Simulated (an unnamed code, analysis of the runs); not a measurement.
# Scatterers in a linear In chain, part 5 of 6

Wanted: T(E), conductance and thermopower of the chain with each of a few defects.

unnamed code; DFT LDA, plane waves, PAW; relaxation of a chain's period (the session's first sound run).

So far, conductance of the junction (G₀): step 5 (the open system, 12 atoms, defect one In replaced by C) 1.73; step 8 (the open system, 14 atoms, defect HH set into the chain) 1.10.

### Step 10. Relaxing the junction, 13 atoms, defect Li placed at the side, bridge site

This step: DFT LDA, plane waves, PAW; relaxation of a junction in a chain, ends held (unnamed code).

System of this step: linear In chain, Li placed at the side, bridge site. The cell holds 13 atoms: 12 In and 1 Li. Cell: a = 7.500 Å, b = 7.500 Å, c = 32.202 Å, α = 90.0°, β = 90.0°, γ = 90.0°. Regions: held atoms, 7 atoms (7 In); free atoms, 6 atoms (5 In and 1 Li). Vacuum lies along a and b. The structure's axis is c.

6 atoms at the defect are free to relax, while 7 stay where the perfect chain has them, so that the ends still repeat as a lead.

File input.yaml:

```yaml
crystal:
  lattice:
    - [7.5, 0.0, 0.0]
    - [0.0, 7.5, 0.0]
    - [0.0, 0.0, 32.201661297]
  atoms:
    - { symbol: In, position: [0.5, 0.5, 0.0] }
    - { symbol: In, position: [0.5, 0.5, 0.083333333] }
    - { symbol: In, position: [0.5, 0.5, 0.166666667] }
    - { symbol: In, position: [0.5, 0.5, 0.25] }
    - { symbol: In, position: [0.5, 0.5, 0.333333333] }
    - { symbol: In, position: [0.5, 0.5, 0.416666667] }
    - { symbol: In, position: [0.5, 0.5, 0.5] }
    - { symbol: In, position: [0.5, 0.5, 0.583333333] }
    - { symbol: In, position: [0.5, 0.5, 0.666666667] }
    - { symbol: In, position: [0.5, 0.5, 0.75] }
    - { symbol: In, position: [0.5, 0.5, 0.833333333] }
    - { symbol: In, position: [0.5, 0.5, 0.916666667] }
    - { symbol: Li, position: [0.5, 0.80155675, 0.541010307] }
kpoints:
  mp_grid: { grid: [1, 1, 2] }
scf:
  occupations: { method: fermi_dirac, width: 0.05 }
hamiltonian:
  xc: lda
relax:
  constraints: [{ sites: [0, 1, 2, 3, 9, 10, 11] }]
  f_tol: 0.03
  max_steps: 40
```

On the command line:

```console
dft run input.yaml --threads 4 --pin off --max-ram 8192MiB --backend cpu --events-out ev --progress --plain --runs-dir out
```

Numbers of over 12 decimals in the logs are rounded to 6 here.

Log:

```text
[...]
Crystal: 13 atoms, lattice volume = 1811.343 Å³
Basis set: ecut = 420 eV, 35507 PW (Γ)
Bands: 96, of which v1, the nominal top of the filled ones, is band 80 counted from 1 (79 counted from 0)
Symmetry: 2 space group operations
[...]
k-points: 2
[...]
SCF iter   1: F=—  HF=-65668.532022 eV  |F-HF|=—  |Δ(HF+E_count)|=         —  Δρ=3.45e-3  dr2=6.91e-1  ethr=1.77e-3  ⟨swp⟩=6.0  Hψ=681  notcnv=0
[...]
SCF iter   7: F=-65668.418500 eV  HF=-65668.418510 eV  |F-HF|=9.92e-6  |Δ(HF+E_count)|=   8.83e-6  Δρ=1.65e-5  dr2=1.92e-5  ethr=1.42e-8  ⟨swp⟩=5.0  Hψ=569  notcnv=0
SCF 1 converged in 7 iterations: F = -65668.418500 eV  dr2 = 1.92e-5
[...]
relax step   1: F+E_penalty+E_count = -65668.41849961 eV  Δ(F+E_penalty+E_count) = +0.000e0 eV  max|allowed force component| = 5.901e-1 eV/Å  Δτ_max = 0.0000 Å  (7 SCF iters, dr2 threshold 2.25e-5 eV, accepted)
[...]
SCF iter   6: F=-65668.529688 eV  HF=-65668.529695 eV  |F-HF|=6.46e-6  |Δ(HF+E_count)|=   8.19e-6  Δρ=1.17e-5  dr2=9.56e-6  ethr=1.37e-8  ⟨swp⟩=4.5  Hψ=568  notcnv=0
SCF 2 converged in 6 iterations: F = -65668.529688 eV  dr2 = 9.56e-6
relax step   2: F+E_penalty+E_count = -65668.52968821 eV  Δ(F+E_penalty+E_count) = -1.112e-1 eV  max|allowed force component| = 2.587e-1 eV/Å  Δτ_max = 0.1957 Å  (6 SCF iters, dr2 threshold 2.18e-5 eV, accepted)
SCF iter   1: F=—  HF=-65668.685831 eV  |F-HF|=—  |Δ(HF+E_count)|=         —  Δρ=9.55e-4  dr2=9.83e-2  ethr=2.82e-3  ⟨swp⟩=6.0  Hψ=478  notcnv=0
[...]
SCF iter   6: F=-65668.685754 eV  HF=-65668.685755 eV  |F-HF|=7.28e-7  |Δ(HF+E_count)|=   4.09e-7  Δρ=5.77e-6  dr2=1.31e-6  ethr=2.63e-9  ⟨swp⟩=5.0  Hψ=569  notcnv=0
SCF 3 converged in 6 iterations: F = -65668.685754 eV  dr2 = 1.31e-6
relax step   3: F+E_penalty+E_count = -65668.68575392 eV  Δ(F+E_penalty+E_count) = -1.561e-1 eV  max|allowed force component| = 3.551e-1 eV/Å  Δτ_max = 0.1951 Å  (6 SCF iters, dr2 threshold 4.18e-6 eV, accepted)
[... from here on, the SCF cycles and remarks between the steps are left out ...]
relax step   4: F+E_penalty+E_count = -65668.81286777 eV  Δ(F+E_penalty+E_count) = -1.271e-1 eV  max|allowed force component| = 2.257e-1 eV/Å  Δτ_max = 0.1966 Å  (5 SCF iters, dr2 threshold 2.42e-5 eV, accepted)
relax step   5: F+E_penalty+E_count = -65668.87939098 eV  Δ(F+E_penalty+E_count) = -6.652e-2 eV  max|allowed force component| = 1.203e-1 eV/Å  Δτ_max = 0.1948 Å  (6 SCF iters, dr2 threshold 2.06e-5 eV, accepted)
relax step   6: F+E_penalty+E_count = -65668.92202843 eV  Δ(F+E_penalty+E_count) = -4.264e-2 eV  max|allowed force component| = 9.580e-2 eV/Å  Δτ_max = 0.1929 Å  (7 SCF iters, dr2 threshold 4.11e-6 eV, accepted)
relax step   7: F+E_penalty+E_count = -65668.95300923 eV  Δ(F+E_penalty+E_count) = -3.098e-2 eV  max|allowed force component| = 5.903e-2 eV/Å  Δτ_max = 0.1937 Å  (7 SCF iters, dr2 threshold 2.61e-6 eV, accepted)
relax step   8: F+E_penalty+E_count = -65668.98244013 eV  Δ(F+E_penalty+E_count) = -2.943e-2 eV  max|allowed force component| = 1.194e-1 eV/Å  Δτ_max = 0.1959 Å  (7 SCF iters, dr2 threshold 1.32e-6 eV, accepted)
relax step   9: F+E_penalty+E_count = -65669.00440478 eV  Δ(F+E_penalty+E_count) = -2.196e-2 eV  max|allowed force component| = 1.489e-1 eV/Å  Δτ_max = 0.1945 Å  (7 SCF iters, dr2 threshold 5.41e-6 eV, accepted)
relax step  10: F+E_penalty+E_count = -65669.02022929 eV  Δ(F+E_penalty+E_count) = -1.582e-2 eV  max|allowed force component| = 9.730e-2 eV/Å  Δτ_max = 0.1909 Å  (6 SCF iters, dr2 threshold 2.22e-5 eV, accepted)
relax step  11: F+E_penalty+E_count = -65669.03720627 eV  Δ(F+E_penalty+E_count) = -1.698e-2 eV  max|allowed force component| = 5.655e-2 eV/Å  Δτ_max = 0.1916 Å  (6 SCF iters, dr2 threshold 4.04e-6 eV, accepted)
relax step  12: F+E_penalty+E_count = -65669.05076370 eV  Δ(F+E_penalty+E_count) = -1.356e-2 eV  max|allowed force component| = 4.435e-2 eV/Å  Δτ_max = 0.1994 Å  (7 SCF iters, dr2 threshold 1.08e-6 eV, accepted)
relax step  13: F+E_penalty+E_count = -65669.06243853 eV  Δ(F+E_penalty+E_count) = -1.167e-2 eV  max|allowed force component| = 3.226e-2 eV/Å  Δτ_max = 0.1965 Å  (8 SCF iters, accepted)
relax step  14: F+E_penalty+E_count = -65669.06893304 eV  Δ(F+E_penalty+E_count) = -6.495e-3 eV  max|allowed force component| = 4.896e-2 eV/Å  Δτ_max = 0.1950 Å  (9 SCF iters, accepted)
relax step  15: F+E_penalty+E_count = -65669.06855675 eV  Δ(F+E_penalty+E_count) = +3.763e-4 eV  max|allowed force component| = 8.019e-2 eV/Å  Δτ_max = 0.1280 Å  (7 SCF iters, dr2 threshold 1.27e-6 eV, rejected (line search))
relax step  16: F+E_penalty+E_count = -65669.07076906 eV  Δ(F+E_penalty+E_count) = -1.836e-3 eV  max|allowed force component| = 3.085e-2 eV/Å  Δτ_max = 0.0618 Å  (8 SCF iters, accepted)
relax step  17: F+E_penalty+E_count = -65669.07097885 eV  Δ(F+E_penalty+E_count) = -2.098e-4 eV  max|allowed force component| = 5.111e-2 eV/Å  Δτ_max = 0.0742 Å  (8 SCF iters, accepted)
relax step  18: F+E_penalty+E_count = -65669.07200704 eV  Δ(F+E_penalty+E_count) = -1.028e-3 eV  max|allowed force component| = 3.312e-3 eV/Å  Δτ_max = 0.0353 Å  (6 SCF iters, dr2 threshold 1.04e-6 eV, accepted)
[...]
SCF iter   3: F=-65669.072007 eV  HF=-65669.072007 eV  |F-HF|=1.74e-8  |Δ(HF+E_count)|=   5.61e-8  Δρ=6.31e-7  dr2=2.78e-8  ethr=6.29e-11  ⟨swp⟩=3.0  Hψ=709  notcnv=0
SCF 19 converged in 3 iterations: F = -65669.072007 eV  dr2 = 2.78e-8
relax step  19: F+E_penalty+E_count = -65669.07200719 eV  Δ(F+E_penalty+E_count) = -1.427e-7 eV  max|allowed force component| = 3.305e-3 eV/Å  Δτ_max = 0.0000 Å  (3 SCF iters, accepted)
SCF converged after 3 iterations
Free energy (F): -65669.072007 eV
[...]
Internal energy: -65668.912006 eV  (E = F + TS)
E sigma→0 (E₀):  -65668.992006 eV
Entropy (-TS):   -0.160001 eV (-12.308 meV/atom)
Fermi energy:    -1.279793 eV
[...]
--- Forces (eV/Å), atoms counted from 1 ---
  atom   1  In     0.00000000    -0.03665987    -0.00332692
  atom   2  In     0.00000000    -0.07048256    -0.05597529
  atom   3  In     0.00000000     0.23332081    -0.32129475
  atom   4  In     0.00000000    -0.19409046     0.70244768
  atom   5  In     0.00000000    -0.00014148    -0.00249833
  atom   6  In     0.00000000    -0.00143868     0.00163387
  atom   7  In     0.00000000     0.00274120     0.00269747
  atom   8  In     0.00000000    -0.00241665    -0.00192570
  atom   9  In     0.00000000    -0.00330545     0.00100216
  atom  10  In     0.00000000     0.19304372    -0.62982881
  atom  11  In     0.00000000    -0.24231859     0.27023239
  atom  12  In     0.00000000     0.12487708     0.03763584
  atom  13  Li     0.00000000    -0.00318142    -0.00081026
  max |Σ_I F_I| component: 5.24e-5 eV/Å
--- Relaxed structure (19 steps of the walk, 18 accepted, 0 SCFs on fresh bases) ---
  F+E_penalty+E_count = -65669.07200719 eV   max|allowed force component| = 3.305e-3 eV/Å
  atoms:
    - { symbol: In, position: [0.5, 0.5, 0.0] }
    - { symbol: In, position: [0.5, 0.5, 0.083333333] }
    - { symbol: In, position: [0.5, 0.5, 0.166667] }
    - { symbol: In, position: [0.5, 0.5, 0.250000] }
    - { symbol: In, position: [0.5, 0.637740, 0.334499] }
    - { symbol: In, position: [0.5, 0.512652, 0.420722] }
    - { symbol: In, position: [0.5, 0.383772, 0.501516] }
    - { symbol: In, position: [0.5, 0.525882, 0.581768] }
    - { symbol: In, position: [0.5, 0.380127, 0.665106] }
    - { symbol: In, position: [0.5, 0.5, 0.750000] }
    - { symbol: In, position: [0.5, 0.5, 0.833333] }
    - { symbol: In, position: [0.5, 0.5, 0.916667] }
    - { symbol: Li, position: [0.5, 0.753616, 0.502243] }
```

Wall time 86 s (4 threads of Arm Neoverse V1, shared host); peak memory 2 GiB.

Relaxation path:

| step | energy less that of the first step (eV) | largest force component (eV/Å) |
| --- | --- | --- |
| 1 | 0.0000 | 0.5901 |
| 2 | -0.1112 | 0.2587 |
| 3 | -0.2673 | 0.3551 |
| 4 | -0.3944 | 0.2257 |
| 5 | -0.4609 | 0.1203 |
| 6 | -0.5035 | 0.0958 |
| 7 | -0.5345 | 0.0590 |
| 8 | -0.5639 | 0.1194 |
| 9 | -0.5859 | 0.1489 |
| 10 | -0.6017 | 0.0973 |
| 11 | -0.6187 | 0.0566 |
| 12 | -0.6323 | 0.0443 |
| 13 | -0.6439 | 0.0323 |
| 14 | -0.6504 | 0.0490 |
| 15 | -0.6501 | 0.0802 |
| 16 | -0.6523 | 0.0309 |
| 17 | -0.6525 | 0.0511 |
| 18 | -0.6535 | 0.0033 |
| 19 | -0.6535 | 0.0033 |

Relaxation step 15 was tried and not accepted.

Forces are held to the 2 operations that the run works with; a distortion that breaks them can't arise in this run.

The atoms that moved most (Å):

| atom | dx | dy | dz | length |
| --- | --- | --- | --- | --- |
| Li13 | 0.000 | -0.360 | -1.248 | 1.299 |
| In5 | 0.000 | 1.033 | 0.038 | 1.034 |
| In9 | 0.000 | -0.899 | -0.050 | 0.900 |
| In7 | 0.000 | -0.872 | 0.049 | 0.873 |
| In8 | 0.000 | 0.194 | -0.050 | 0.201 |
| In6 | 0.000 | 0.095 | 0.131 | 0.161 |

This step gave:

- energy at zero smearing: -65668.9920 eV

The largest force component on a free atom ends at 0.003 eV/Å, under the limit of 0.03. Li ends nearest to In at 2.77 Å, In at 3.08 Å and In at 3.19 Å. 3 atoms of the wire itself, hydrogen apart, moved by over 0.45 Å, up to 1.03 Å.

### Step 11. Transmission, 13 atoms, defect Li placed at the side, bridge site

This step: DFT LDA, plane waves, PAW; transmission of a junction in a chain (unnamed code).

The transmission is computed for this geometry in the same way.

File input.yaml:

```yaml
crystal:
  lattice:
    - [7.5, 0.0, 0.0]
    - [0.0, 7.5, 0.0]
    - [0.0, 0.0, 32.201661297]
  atoms:
    - { symbol: In, position: [0.5, 0.5, 0.0] }
    - { symbol: In, position: [0.5, 0.5, 0.083333333] }
    - { symbol: In, position: [0.5, 0.5, 0.166666667] }
    - { symbol: In, position: [0.5, 0.5, 0.25] }
    - { symbol: In, position: [0.5, 0.6377400111, 0.3344992015] }
    - { symbol: In, position: [0.5, 0.5126522093, 0.4207223834] }
    - { symbol: In, position: [0.5, 0.3837715509, 0.5015156332] }
    - { symbol: In, position: [0.5, 0.5258817354, 0.5817684471] }
    - { symbol: In, position: [0.5, 0.3801269497, 0.6651060116] }
    - { symbol: In, position: [0.5, 0.5, 0.75] }
    - { symbol: In, position: [0.5, 0.5, 0.833333333] }
    - { symbol: In, position: [0.5, 0.5, 0.916666667] }
    - { symbol: Li, position: [0.5, 0.7536162275, 0.502242823] }
kpoints:
  mp_grid: { grid: [1, 1, 4] }
scf:
  occupations: { method: fermi_dirac, width: 0.05 }
hamiltonian:
  xc: lda
output:
  transmission:
    e_range: [-2, 2]
    de: 0.035
    kmesh: [1, 1]
    reduced_basis: true
    leads: [[11, 0]]
  dos: { projected: true, e_range: [-4, 3] }
  write_potential: true
  write_density: true
  volumetric_format: npy
```

Log:

```text
[...]
Crystal: 13 atoms, lattice volume = 1811.343 Å³
Basis set: ecut = 420 eV, 35507 PW (Γ)
Bands: 96, of which v1, the nominal top of the filled ones, is band 80 counted from 1 (79 counted from 0)
Symmetry: 2 space group operations
[...]
k-points: 3 of 4 (time reversal used)
[...]
SCF iter   1: F=—  HF=-65669.247620 eV  |F-HF|=—  |Δ(HF+E_count)|=         —  Δρ=3.68e-3  dr2=2.00e0  ethr=1.77e-3  ⟨swp⟩=5.3  Hψ=992  notcnv=0  defer=2
[...]
SCF iter  11: F=-65669.071969 eV  HF=-65669.071969 eV  |F-HF|=1.62e-8  |Δ(HF+E_count)|=   2.39e-8  Δρ=6.89e-7  dr2=2.96e-8  ethr=6.29e-11  ⟨swp⟩=14.0  Hψ=831  notcnv=0
SCF 1 converged in 11 iterations: F = -65669.071969 eV  dr2 = 2.96e-8
[...]
transmission: 41 of 246 steps passed
transmission: 82 of 246 steps passed
[...]
transmission: 246 of 246 steps passed
SCF converged after 11 iterations
Free energy (F): -65669.071969 eV
[...]
Internal energy: -65668.909792 eV  (E = F + TS)
E sigma→0 (E₀):  -65668.990881 eV
Entropy (-TS):   -0.162178 eV (-12.475 meV/atom)
Fermi energy:    -1.283182 eV
[...]
--- Band table (eV) ---
  k-point 0: bands = [... 76 lower, -1.5446, -1.3975, -1.3556, -1.3316, -1.2227, -1.1017, -0.9084, -0.8340, ... 12 higher]
  k-point 1: bands = [... 76 lower, -1.5354, -1.4481, -1.3997, -1.2883, -1.1898, -1.0197, -0.9780, -0.7095, ... 12 higher]
  k-point 2: bands = [... 76 lower, -1.5182, -1.4844, -1.4639, -1.2237, -1.1193, -1.1033, -0.8625, -0.7693, ... 12 higher]
--- Transmission ---
  basis      : 497 plane waves across, 41 finite elements along
  points     : 1, standing for a mesh of 1 x 1
  unconverged: the k-mesh may be too coarse, since an axis without vacuum has one point: set a kmesh with more there, and mesh_tolerance
[...]
filled         : 3.6 meV over the level at which it is neutral
    channels       : 3.000000e0 a spin
[...]
junction   : crystal 0 to crystal 0, 0.64 to 30.16 Å
    transmission   : 1.396944e0 a spin
[...]
conductance    : 1.9457e14 S/m² at 300 K (1.9469e14 on every other energy)
[...]
resistance     : 2.7197e-3 Ω µm² beyond half of each lead's own
```

Run time: 56 s. Hardware: 4 threads; peak memory 2.2 GiB; 3.4 min of CPU time.

This step gave:

- energy at zero smearing: -65668.9909 eV
- transmission at the energy nearest the Fermi level, one spin: 1.397
- step of the lead's Hamiltonian: 17 meV
- conductance of the junction: 1.413 G₀

The transmission, one spin by energy, zero at the Fermi level:

| energy (eV) | transmission, one spin |
| --- | --- |
| -2.000 | 0.353 |
| -1.790 | 0.262 |
| -1.615 | 0.221 |
| -1.405 | 0.195 |
| -1.195 | 0 |
| -0.985 | 0 |
| -0.810 | 0.00541 |
| -0.600 | 0.00363 |
| -0.390 | 0.746 |
| -0.355 | 0.763 |
| -0.215 | 1.20 |
| -0.145 | 1.60 |
| -0.005 | 1.40 |
| 0.205 | 1.60 |
| 0.415 | 2.01 |
| 0.590 | 2.10 |
| 0.800 | 2.14 |
| 0.940 | 2.19 |
| 1.010 | 2.05 |
| 1.185 | 1.73 |
| 1.395 | 2.04 |
| 1.605 | 2.18 |
| 1.815 | 2.19 |

Open channels of the lead, one spin against energy, zero at the Fermi level:

energy (eV), open channels of the lead, one spin and a bar:
```
    -2.00       1.00 ##########
    -1.90       1.00 ##########
    -1.79       1.00 ##########
    -1.69       1.00 ##########
    -1.58       1.00 ##########
    -1.48       1.00 ##########
    -1.37       1.00 ##########
    -1.23       0.00 
    -1.12       0.00 
    -1.02       0.00 
    -0.92       0.00 
    -0.81       1.00 ##########
    -0.70       1.00 ##########
    -0.60       1.00 ##########
    -0.49       1.00 ##########
    -0.39       1.00 ##########
    -0.28       2.00 ####################
    -0.18       3.00 ##############################
    -0.07       3.00 ##############################
    -0.01       3.00 ##############################
     0.07       3.00 ##############################
     0.17       3.00 ##############################
     0.28       3.00 ##############################
     0.38       3.00 ##############################
     0.48       3.00 ##############################
     0.59       3.00 ##############################
     0.69       3.00 ##############################
     0.80       3.00 ##############################
     0.91       3.00 ##############################
     1.01       3.00 ##############################
     1.11       3.00 ##############################
     1.22       3.00 ##############################
     1.36       3.00 ##############################
     1.47       3.00 ##############################
     1.57       3.00 ##############################
     1.68       3.00 ##############################
     1.78       3.00 ##############################
     1.89       3.00 ##############################
     1.99       3.00 ##############################
```

Projected DOS an atom over height of the atomic layer and energy from the Fermi level. Layers: In In In In In In LiIn In In In In In (hydrogen named only where alone); broadened by a Gaussian of 0.15 eV, since few k-points sample the long cell.

Ten even steps from '_' (0.05 states/eV) to '@' (2.18 states/eV), each cell a mean:
```
::==::==++------++==::==
::==::======##--++----==
====--======++++**--====
++--==++++++::**++====--
**--==++++**..**++++====
****%%**++**::**==##%%**
@@@@@@##**%%==##**##@@@@
++++++++++##==++==++++++
______....::::......____
______....__..::....____
______....____......____
________________________
______....____......____
______....____......____
________________________
______________..________
________....__....______
______________..________
..____..________________
....__..__..__..__..__..
________________________
________..____....______
```
Columns: height of the atomic layer (Å) from 0 to 29.5; rows upwards: energy from the Fermi level (eV) from -3.98 to 1.47.

The conductance is 1.41 G₀, with 3 channels a spin open in the lead. The lead's Hamiltonian steps by 17.0 meV, which the program lets pass, though it counts in the error estimate.

### Step 12. Conductance and thermopower from T(E), 13 atoms

This step: Landauer integrals over the computed T(E), interpolated linearly between its energies (analysis of the runs above).

Numbers from this step:

| Property | Result |
| --- | --- |
| conductance at 300 K, interpolated from T(E) | 1.414 G₀ |
| thermopower at 300 K | 2.056 μV/K |
| Lorenz number over L0 | 1.028 |

T(E) held rigid; rough near sharp steps of T(E). Table of conductance at 300 K by shift of the leads' level:

| shift of the leads' level (eV) | conductance at 300 K (G₀) |
| --- | --- |
| -1.65 | 0.228 |
| -1.55 | 0.212 |
| -1.45 | 0.199 |
| -1.35 | 0.143 |
| -1.25 | 0.0175 |
| -0.70 | 0.0116 |
| -0.60 | 0.0135 |
| -0.50 | 0.184 |
| -0.40 | 0.616 |
| -0.30 | 0.582 |
| -0.20 | 1.22 |
| -0.10 | 1.50 |
| 0.00 | 1.41 |
| 0.10 | 1.44 |
| 0.20 | 1.60 |
| 0.25 | 1.70 |
| 0.35 | 1.90 |
| 0.45 | 2.04 |
| 0.55 | 2.09 |
| 0.65 | 2.10 |
| 0.75 | 2.12 |
| 0.85 | 2.16 |
| 0.95 | 2.14 |
| 1.05 | 1.87 |
| 1.15 | 1.71 |
| 1.25 | 1.84 |
| 1.35 | 1.98 |
| 1.45 | 2.08 |
| 1.55 | 2.15 |
| 1.65 | 2.19 |

T(E) held rigid; rough near sharp steps of T(E). The thermopower at 300 K by shift of the leads' level:

| shift of the leads' level (eV) | thermopower at 300 K (μV/K) |
| --- | --- |
| -1.65 | 6.23 |
| -1.55 | 4.59 |
| -1.45 | 8.08 |
| -1.35 | 59.4 |
| -1.25 | 260 |
| -0.70 | -4.20 |
| -0.60 | -212 |
| -0.50 | -148 |
| -0.40 | -27.1 |
| -0.30 | -17.0 |
| -0.20 | -40.4 |
| -0.10 | 1.24 |
| 0.00 | 2.06 |
| 0.10 | -4.92 |
| 0.20 | -8.63 |
| 0.25 | -8.87 |
| 0.35 | -6.80 |
| 0.45 | -3.39 |
| 0.55 | -0.963 |
| 0.65 | -0.379 |
| 0.75 | -1.04 |
| 0.85 | -1.10 |
| 0.95 | 4.53 |
| 1.05 | 12.1 |
| 1.15 | -1.56 |
| 1.25 | -5.95 |
| 1.35 | -4.40 |
| 1.45 | -2.94 |
| 1.55 | -1.74 |
| 1.65 | -0.708 |

The two levels move by half the bias each and T(E) is held rigid. Current from the zero-bias T(E) against bias:

| bias (V) | current from the zero-bias T(E) (μA) |
| --- | --- |
| 0.000 | 0 |
| 0.100 | 11.0 |
| 0.200 | 22.3 |
| 0.300 | 33.8 |
| 0.400 | 45.1 |
| 0.500 | 55.4 |
| 0.600 | 64.8 |
| 0.700 | 74.3 |
| 0.800 | 84.3 |
| 0.900 | 94.1 |
| 1.000 | 103 |
| 1.100 | 112 |
| 1.200 | 120 |
| 1.300 | 128 |
| 1.400 | 136 |
| 1.500 | 145 |
| 1.600 | 153 |
| 1.700 | 161 |
| 1.800 | 170 |
| 1.900 | 178 |
| 2.000 | 186 |

The thermopower is 2.06 μV/K. The Lorenz ratio is 1.03, where the Wiedemann-Franz law gives 1. Moving the level by up to 0.1 eV either way gives -4.9 to 4.4 μV/K.

[end of part 5 of 6]

[Logs are printed without paths, hosts, clocks, repeated set-up lines and the standing remarks that a program may print on its own settings, such as how far it seeks lower states.]

[Hosts, paths, dates, database ids (printed as entryN), source tags and the programs' standing remarks are cut or masked in the printed files.]
